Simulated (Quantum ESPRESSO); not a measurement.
# HfO2 (Fm-3m): a volume series of phonon spectra, part 5 of 8

Wanted: mode Grüneisen parameters of HfO2 and a free-energy fit over volumes.

Quantum ESPRESSO 7.5; DFT LDA, scalar-relativistic, plane waves, GBRV ultrasoft pseudopotentials.

So far. Step 4 (Self-consistent run): On a basis chosen for the relaxed cell the pressure is -0.005 GPa, small enough for phonons. Step 5 (Born charges and dielectric tensor): The Born charges sum to zero within 0.0011 e; the rest is removed before use. Acoustic frequencies in this log differ from zero by the error of the sum rule, which ph.x does not impose.

### 6. Forces on a displaced cell

One atom (for the harmonic constants) or a pair of atoms (for the cubic ones) is moved by a few hundredths of an ångström; the forces on all atoms give a column of force constants. The threshold is tight because the forces are small.

System of this step: HfO2. Symmetry: Imm2, No. 44, orthorhombic system. Conventional cell: a = 7.056 Å, b = 9.979 Å, c = 7.056 Å, α = 90.00°, β = 90.00°, γ = 90.00°. Nearest to Hf lie 8 O at 2.14 to 2.18 Å. Nearest to Hf lie 8 O at 2.16 Å. Hf has 8 O at 2.16 Å nearest. O has 4 Hf at 2.14 to 2.16 Å nearest. Farther neighbours and most contacts between anions are not listed.

Contents of disp-00001.in:

```
&control
   calculation = 'scf'
   prefix = 'x'
   outdir = './tmp'
   pseudo_dir = './pseudo'
   tprnfor = .true.
   disk_io = 'none'
/
&system
   ibrav = 0
   nat = 24
   ntyp = 2
   ecutwfc = 45.0
   ecutrho = 270.0
   occupations = 'fixed'
   nbnd = 98
/
&electrons
   conv_thr = 1.0d-11
   mixing_beta = 0.7
   electron_maxstep = 100
/
ATOMIC_SPECIES
 Hf    178.4900  Hf.upf
 O      15.9990  O.upf
CELL_PARAMETERS angstrom
     0.000000000    4.989262448    4.989262448
     4.989262448    0.000000000    4.989262448
     4.989262448    4.989262448    0.000000000
ATOMIC_POSITIONS crystal
 Hf     0.002834514   0.000000000   0.000000000
 Hf     0.500000000   0.000000000   0.000000000
 Hf     0.000000000   0.500000000   0.000000000
 Hf     0.500000000   0.500000000   0.000000000
 Hf     0.000000000   0.000000000   0.500000000
 Hf     0.500000000   0.000000000   0.500000000
 Hf     0.000000000   0.500000000   0.500000000
 Hf     0.500000000   0.500000000   0.500000000
 O      0.125000000   0.125000000   0.125000000
 O      0.625000000   0.125000000   0.125000000
 O      0.125000000   0.625000000   0.125000000
 O      0.625000000   0.625000000   0.125000000
 O      0.125000000   0.125000000   0.625000000
 O      0.625000000   0.125000000   0.625000000
 O      0.125000000   0.625000000   0.625000000
 O      0.625000000   0.625000000   0.625000000
 O      0.375000000   0.375000000   0.375000000
 O      0.875000000   0.375000000   0.375000000
 O      0.375000000   0.875000000   0.375000000
 O      0.875000000   0.875000000   0.375000000
 O      0.375000000   0.375000000   0.875000000
 O      0.875000000   0.375000000   0.875000000
 O      0.375000000   0.875000000   0.875000000
 O      0.875000000   0.875000000   0.875000000
K_POINTS automatic
 3 3 3 0 0 0
```

Command:

```console
OMP_NUM_THREADS=1 mpirun -n 4 pw.x -nk 4 -in disp-00001.in > disp-00001.out
```

The program printed:

```text
[banner, memory and clock lines left out]
Program PWSCF v.7.5

     Message from routine setup:
     using ibrav=0 with symmetry is DISCOURAGED, use correct ibrav instead

     G-vector sticks info

     bravais-lattice index     =            0
     lattice parameter (alat)  =      13.3337  a.u.
     unit-cell volume          =    1676.2379 (a.u.)^3
     number of atoms/cell      =           24
     number of atomic types    =            2
     number of electrons       =       192.00
     number of Kohn-Sham states=           98
     kinetic-energy cutoff     =      45.0000  Ry
     charge density cutoff     =     270.0000  Ry
     scf convergence threshold =      1.0E-11
     mixing beta               =       0.7000
     number of iterations used =            8  plain     mixing
     Exchange-correlation= SLA  PZ   NOGX NOGC
                           (   1   1   0   0   0   0   0)

     celldm(1)=  13.333686  celldm(2)=   0.000000  celldm(3)=   0.000000
     celldm(4)=   0.000000  celldm(5)=   0.000000  celldm(6)=   0.000000

     crystal axes: (cart. coord. in units of alat)
               a(1) = (   0.000000   0.707107   0.707107 )
               a(2) = (   0.707107   0.000000   0.707107 )
               a(3) = (   0.707107   0.707107   0.000000 )

     reciprocal axes: (cart. coord. in units 2 pi/alat)
               b(1) = ( -0.707107  0.707107  0.707107 )
               b(2) = (  0.707107 -0.707107  0.707107 )
               b(3) = (  0.707107  0.707107 -0.707107 )

     PseudoPot. # 1 for Hf read from file:
     ./pseudo/Hf.upf
     Pseudo is Ultrasoft + core correction, Zval = 12.0
     Using radial grid of  921 points,  8 beta functions with:
                l(1) =   0
                l(2) =   0
                l(3) =   0
                l(4) =   1
                l(5) =   1
                l(6) =   2
                l(7) =   2
                l(8) =   3
     Q(r) pseudized with  6 coefficients,  rinner =    1.200   1.200   1.200
                                                       1.200   1.200   1.200
                                                       1.200

     PseudoPot. # 2 for O  read from file:
     ./pseudo/O.upf
     Pseudo is Ultrasoft + core correction, Zval =  6.0
     Using radial grid of  737 points,  5 beta functions with:
                l(1) =   0
                l(2) =   0
                l(3) =   1
                l(4) =   1
                l(5) =   2
     Q(r) pseudized with  8 coefficients,  rinner =    0.900   0.900   0.900
                                                       0.900   0.900

     atomic species   valence    mass     pseudopotential
     Hf               12.00   178.49000     Hf( 1.00)
     O                 6.00    15.99900     O ( 1.00)

      4 Sym. Ops. (no inversion) found

   Cartesian axes

     site n.     atom                  positions (alat units)
         1        Hf     tau(   1) = (   0.0000000   0.0020043   0.0020043  )
         2        Hf     tau(   2) = (   0.0000000   0.3535534   0.3535534  )
         3        Hf     tau(   3) = (   0.3535534   0.0000000   0.3535534  )
         4        Hf     tau(   4) = (   0.3535534   0.3535534   0.7071068  )
         5        Hf     tau(   5) = (   0.3535534   0.3535534   0.0000000  )
         6        Hf     tau(   6) = (   0.3535534   0.7071068   0.3535534  )
         7        Hf     tau(   7) = (   0.7071068   0.3535534   0.3535534  )
         8        Hf     tau(   8) = (   0.7071068   0.7071068   0.7071068  )
         9        O      tau(   9) = (   0.1767767   0.1767767   0.1767767  )
        10        O      tau(  10) = (   0.1767767   0.5303301   0.5303301  )
        11        O      tau(  11) = (   0.5303301   0.1767767   0.5303301  )
        12        O      tau(  12) = (   0.5303301   0.5303301   0.8838835  )
        13        O      tau(  13) = (   0.5303301   0.5303301   0.1767767  )
        14        O      tau(  14) = (   0.5303301   0.8838835   0.5303301  )
        15        O      tau(  15) = (   0.8838835   0.5303301   0.5303301  )
        16        O      tau(  16) = (   0.8838835   0.8838835   0.8838835  )
        17        O      tau(  17) = (   0.5303301   0.5303301   0.5303301  )
        18        O      tau(  18) = (   0.5303301   0.8838835   0.8838835  )
        19        O      tau(  19) = (   0.8838835   0.5303301   0.8838835  )
        20        O      tau(  20) = (   0.8838835   0.8838835   1.2374369  )
        21        O      tau(  21) = (   0.8838835   0.8838835   0.5303301  )
        22        O      tau(  22) = (   0.8838835   1.2374369   0.8838835  )
        23        O      tau(  23) = (   1.2374369   0.8838835   0.8838835  )
        24        O      tau(  24) = (   1.2374369   1.2374369   1.2374369  )

     number of k points=     8
                       cart. coord. in units 2pi/alat
        k(    1) = (   0.0000000   0.0000000   0.0000000), wk =   0.0740741
        k(    2) = (   0.2357023   0.2357023  -0.2357023), wk =   0.2962963
        k(    3) = (   0.4714045   0.0000000  -0.0000000), wk =   0.1481481
        k(    4) = (  -0.0000000  -0.4714045   0.4714045), wk =   0.1481481
        k(    5) = (   0.2357023   0.2357023   0.2357023), wk =   0.2962963
        k(    6) = (  -0.0000000   0.4714045   0.0000000), wk =   0.2962963
        k(    7) = (  -0.4714045  -0.0000000  -0.4714045), wk =   0.5925926
        k(    8) = (   0.0000000   0.4714045   0.4714045), wk =   0.1481481

     Dense  grid:   125373 G-vectors     FFT dimensions: (  72,  72,  72)

     Smooth grid:    68681 G-vectors     FFT dimensions: (  60,  60,  60)

     Initial potential from superposition of free atoms

     starting charge     176.0000, renormalised to     192.0000

     negative rho (up, down):  9.495E-01 0.000E+00
     Starting wfcs are  168 randomized atomic wfcs

     per-process dynamical memory:   162.1 Mb

     Self-consistent Calculation

     iteration #  1     ecut=    45.00 Ry     beta= 0.70
     Davidson diagonalization with overlap
     ethr =  1.00E-02,  avg # of iterations =  2.0

     negative rho (up, down):  8.925E-01 0.000E+00

     total energy              =   -1786.87908734 Ry
     estimated scf accuracy    <       8.09083020 Ry

     iteration #  2     ecut=    45.00 Ry     beta= 0.70
     Davidson diagonalization with overlap
     ethr =  4.21E-03,  avg # of iterations =  3.0

     negative rho (up, down):  9.131E-01 0.000E+00

     total energy              =   -1788.39095066 Ry
     estimated scf accuracy    <       3.40398957 Ry

     iteration #  3     ecut=    45.00 Ry     beta= 0.70
     Davidson diagonalization with overlap
     ethr =  1.77E-03,  avg # of iterations =  2.5

[...]
total energy              =   -1789.27226970 Ry
     estimated scf accuracy    <       0.00000571 Ry

     iteration # 10     ecut=    45.00 Ry     beta= 0.70
     Davidson diagonalization with overlap
     ethr =  2.97E-09,  avg # of iterations =  2.0

     negative rho (up, down):  9.315E-01 0.000E+00

     total energy              =   -1789.27226899 Ry
     estimated scf accuracy    <       0.00000356 Ry

     iteration # 11     ecut=    45.00 Ry     beta= 0.70
     Davidson diagonalization with overlap
     ethr =  1.85E-09,  avg # of iterations =  2.0

     negative rho (up, down):  9.315E-01 0.000E+00

     total energy              =   -1789.27226873 Ry
     estimated scf accuracy    <       0.00000107 Ry

     iteration # 12     ecut=    45.00 Ry     beta= 0.70
     Davidson diagonalization with overlap
     ethr =  5.57E-10,  avg # of iterations =  4.0

     negative rho (up, down):  9.315E-01 0.000E+00

     total energy              =   -1789.27226905 Ry
     estimated scf accuracy    <       0.00000004 Ry

     iteration # 13     ecut=    45.00 Ry     beta= 0.70
     Davidson diagonalization with overlap
     ethr =  2.24E-11,  avg # of iterations =  5.9

     negative rho (up, down):  9.315E-01 0.000E+00

     total energy              =   -1789.27226904 Ry
     estimated scf accuracy    <       0.00000002 Ry

     iteration # 14     ecut=    45.00 Ry     beta= 0.70
     Davidson diagonalization with overlap
     ethr =  1.26E-11,  avg # of iterations =  4.0

     negative rho (up, down):  9.315E-01 0.000E+00

     total energy              =   -1789.27226905 Ry
     estimated scf accuracy    <          3.2E-09 Ry

     iteration # 15     ecut=    45.00 Ry     beta= 0.70
     Davidson diagonalization with overlap
     ethr =  1.69E-12,  avg # of iterations =  2.8

     negative rho (up, down):  9.315E-01 0.000E+00

     total energy              =   -1789.27226905 Ry
     estimated scf accuracy    <          3.6E-10 Ry

     iteration # 16     ecut=    45.00 Ry     beta= 0.70
     Davidson diagonalization with overlap
     ethr =  1.90E-13,  avg # of iterations =  6.0

     negative rho (up, down):  9.315E-01 0.000E+00

     total energy              =   -1789.27226905 Ry
     estimated scf accuracy    <          6.4E-11 Ry

     iteration # 17     ecut=    45.00 Ry     beta= 0.70
     Davidson diagonalization with overlap
     ethr =  1.00E-13,  avg # of iterations =  3.0

     negative rho (up, down):  9.315E-01 0.000E+00

     total energy              =   -1789.27226905 Ry
     estimated scf accuracy    <          1.3E-11 Ry

     iteration # 18     ecut=    45.00 Ry     beta= 0.70
     Davidson diagonalization with overlap
     ethr =  1.00E-13,  avg # of iterations =  2.0

     negative rho (up, down):  9.315E-01 0.000E+00

     End of self-consistent calculation

          k = 0.0000 0.0000 0.0000 (  8609 PWs)   bands (ev):

   -47.8491 -47.8302 -47.8302 -47.8302 -47.8298 -47.8239 -47.8239 -47.8235
   -16.9948 -16.9947 -16.9945 -16.9655 -16.9654 -16.9652 -16.9651 -16.5675
   -16.5674 -16.5674 -16.5674 -16.5673 -16.5672 -16.4717 -16.4716 -16.4716
   -16.4716 -16.4716 -16.4716 -16.4715 -16.4713 -16.4073 -16.4072 -16.4072
    -5.8757  -4.5345  -4.5343  -4.5330  -4.5330  -3.9616  -3.9602  -3.9592
    -3.3359  -3.3351  -3.3348  -3.1697  -3.1697  -3.1689  -3.1684  -2.4469
     5.9811   5.9812   5.9814   7.1781   7.1782   7.1784   8.2579   8.2579
     8.2580   8.2585   8.2586   8.2591   8.2592   8.2593   9.2875   9.2877
     9.2878   9.2880   9.2881   9.2883   9.7324   9.7340   9.7342   9.7345
    10.0183  10.0184  10.0188  10.0190  10.9860  10.9868  10.9868  10.9870
    10.9874  10.9874  10.9876  10.9877  11.2535  11.2537  11.2538  11.2539
    11.2541  11.2544  12.2473  12.2478  12.2481  12.8875  12.8876  12.8883
    16.6355  16.6357

          k = 0.2357 0.2357-0.2357 (  8531 PWs)   bands (ev):

   -47.8444 -47.8349 -47.8286 -47.8286 -47.8283 -47.8255 -47.8255 -47.8251
   -16.9214 -16.9212 -16.9210 -16.9123 -16.9118 -16.9117 -16.8349 -16.6187
   -16.6170 -16.6153 -16.5656 -16.5642 -16.5626 -16.5564 -16.5436 -16.5434
   -16.5433 -16.4959 -16.4958 -16.4957 -16.4555 -16.4555 -16.4233 -16.4233
[...]
17.1176  17.1300

          k = 0.4714 0.0000-0.0000 (  8548 PWs)   bands (ev):

[...]
17.1095  17.1444

          k =-0.0000-0.4714 0.4714 (  8522 PWs)   bands (ev):

[...]
17.2696  17.2844

          k = 0.2357 0.2357 0.2357 (  8531 PWs)   bands (ev):

[...]
17.1201  17.1259

          k =-0.0000 0.4714 0.0000 (  8548 PWs)   bands (ev):

[...]
17.1094  17.1441

          k =-0.4714-0.0000-0.4714 (  8522 PWs)   bands (ev):

[...]
17.2696  17.2851

          k = 0.0000 0.4714 0.4714 (  8522 PWs)   bands (ev):

[...]
-4.9070  -4.6126  -4.6120  -4.0118  -4.0053  -3.8723  -3.8684  -3.8638
    -3.6139  -3.5989  -3.5247  -3.5225  -3.5113  -3.3241  -3.3238  -3.1533
     7.1448   7.5768   7.5782   7.5991   7.6041   7.6144   7.7175   7.7189
     7.9314   7.9324   7.9904   7.9975   8.0146   8.1758   8.1761   8.4926
     8.9231   8.9240   8.9466   8.9481   9.1390   9.4862   9.5597   9.5603
     9.8216   9.8242   9.9952  10.2357  10.3804  10.3807  10.6924  10.8005
    10.8017  11.2427  11.2438  11.6025  11.6042  11.6173  11.7353  11.7388
    11.8662  11.8679  11.9762  11.9805  12.0649  12.0655  12.2068  12.3096
    17.2698  17.2855

     highest occupied, lowest unoccupied level (ev):    12.8883   16.6355

!    total energy              =   -1789.27226905 Ry
     estimated scf accuracy    <          9.7E-12 Ry

     The total energy is the sum of the following terms:
     one-electron contribution =    -179.97923643 Ry
     hartree contribution      =     213.41776609 Ry
     xc contribution           =    -719.87445254 Ry
     ewald contribution        =   -1102.83634617 Ry

     convergence has been achieved in  18 iterations

     negative rho (up, down):  9.315E-01 0.000E+00

     Forces acting on atoms (cartesian axes, Ry/au):

     atom    1 type  1   force =    -0.00000000   -0.00912006   -0.00912006
     atom    2 type  1   force =     0.00000000    0.00519924    0.00519924
     atom    3 type  1   force =     0.00254667   -0.00254342    0.00265183
     atom    4 type  1   force =    -0.00254667    0.00265183   -0.00254342
     atom    5 type  1   force =     0.00254667    0.00265183   -0.00254342
     atom    6 type  1   force =    -0.00254667   -0.00254342    0.00265183
     atom    7 type  1   force =    -0.00000000    0.00010529    0.00010529
     atom    8 type  1   force =     0.00000000   -0.00020582   -0.00020582
     atom    9 type  2   force =    -0.00017970    0.00070033    0.00070033
     atom   10 type  2   force =     0.00037540    0.00048361    0.00048361
     atom   11 type  2   force =     0.00000891    0.00085682    0.00088510
     atom   12 type  2   force =     0.00000773   -0.00056600   -0.00056047
     atom   13 type  2   force =     0.00000891    0.00088510    0.00085682
     atom   14 type  2   force =     0.00000773   -0.00056047   -0.00056600
     atom   15 type  2   force =    -0.00061066    0.00005661    0.00005661
     atom   16 type  2   force =     0.00061866    0.00004626    0.00004626
     atom   17 type  2   force =     0.00061066    0.00005661    0.00005661
     atom   18 type  2   force =    -0.00061866    0.00004626    0.00004626
     atom   19 type  2   force =    -0.00000773   -0.00056600   -0.00056047
     atom   20 type  2   force =    -0.00000891    0.00085682    0.00088510
     atom   21 type  2   force =    -0.00000773   -0.00056047   -0.00056600
     atom   22 type  2   force =    -0.00000891    0.00088510    0.00085682
     atom   23 type  2   force =     0.00017970    0.00070033    0.00070033
     atom   24 type  2   force =    -0.00037540    0.00048361    0.00048361

     Total force =     0.017716     Total SCF correction =     0.000009
     Message from routine punch:
     Nothing written, as per user request (disk_io='none')
```

Wall time 2.4 min (4 MPI ranks of Arm Neoverse V1, shared host); 9.5 min of CPU time.

Numbers from this step:

```yaml
gap_on_the_k_mesh: 3.747 eV
```

Force by atom:

```
atom  x (eV/Å)  y (eV/Å)  z (eV/Å)   size
 Hf1     0.000    -0.234    -0.234  0.332
 Hf2     0.000     0.134     0.134  0.189
 Hf3     0.065    -0.065     0.068  0.115
 Hf4    -0.065     0.068    -0.065  0.115
 Hf5     0.065     0.068    -0.065  0.115
 Hf6    -0.065    -0.065     0.068  0.115
 Hf7     0.000     0.003     0.003  0.004
 Hf8     0.000    -0.005    -0.005  0.007
  O9    -0.005     0.018     0.018  0.026
 O10     0.010     0.012     0.012  0.020
 O11     0.000     0.022     0.023  0.032
 O12     0.000    -0.015    -0.014  0.020
 O13     0.000     0.023     0.022  0.032
 O14     0.000    -0.014    -0.015  0.020
 O15    -0.016     0.001     0.001  0.016
 O16     0.016     0.001     0.001  0.016
 O17     0.016     0.001     0.001  0.016
 O18    -0.016     0.001     0.001  0.016
 O19     0.000    -0.015    -0.014  0.020
 O20     0.000     0.022     0.023  0.032
 O21     0.000    -0.014    -0.015  0.020
 O22     0.000     0.023     0.022  0.032
 O23     0.005     0.018     0.018  0.026
 O24    -0.010     0.012     0.012  0.020
```

At this level the gap is 3.75 eV on the k-mesh of the self-consistent run, which can miss the band edges.

### 7. Forces on a displaced cell

One atom (for the harmonic constants) or a pair of atoms (for the cubic ones) is moved by a few hundredths of an ångström; the forces on all atoms give a column of force constants. The threshold is tight because the forces are small.

disp-00002.in, as its differences from disp-00001.in of step 6:

```diff
@@ -30,3 +30,3 @@
 ATOMIC_POSITIONS crystal
- Hf     0.002834514   0.000000000   0.000000000
+ Hf     0.000000000   0.000000000   0.000000000
  Hf     0.500000000   0.000000000   0.000000000
@@ -38,3 +38,3 @@
  Hf     0.500000000   0.500000000   0.500000000
- O      0.125000000   0.125000000   0.125000000
+ O      0.127834514   0.125000000   0.125000000
  O      0.625000000   0.125000000   0.125000000
```

Command:

```console
OMP_NUM_THREADS=1 mpirun -n 4 pw.x -nk 4 -in disp-00002.in > disp-00002.out
```

The program printed:

```text
[banner, memory and clock lines left out]
Program PWSCF v.7.5

     Message from routine setup:
     using ibrav=0 with symmetry is DISCOURAGED, use correct ibrav instead

     G-vector sticks info

     bravais-lattice index     =            0
     lattice parameter (alat)  =      13.3337  a.u.
     unit-cell volume          =    1676.2379 (a.u.)^3
     number of atoms/cell      =           24
     number of atomic types    =            2
     number of electrons       =       192.00
[...]
atom    1 type  1   force =    -0.00040027    0.00048968    0.00048968
     atom    2 type  1   force =     0.00015505    0.00069261    0.00069261
     atom    3 type  1   force =     0.00000845    0.00085738    0.00088365
[...]
atom   23 type  2   force =     0.00001773   -0.00050601   -0.00050601
     atom   24 type  2   force =    -0.00002746    0.00170095    0.00170095

     Total force =     0.013041     Total SCF correction =     0.000004
     Message from routine punch:
     Nothing written, as per user request (disk_io='none')
[key lines of the parts left out:]
!    total energy              =   -1789.27230002 Ry
convergence has been achieved in  17 iterations
```

Run time: 3.4 min. Hardware: 4 MPI ranks.

[end of part 5 of 8]

[Logs are printed without paths, hosts, clocks, repeated set-up lines and the standing remarks that a program may print on its own settings, such as how far it seeks lower states.]

[Hosts, paths, dates, database ids (printed as entryN), source tags and the programs' standing remarks are cut or masked in the printed files.]

[A step with changed settings may run another functional than the one named; its input shows which.]

[Of the runs on displaced cells, only some may be shown.]
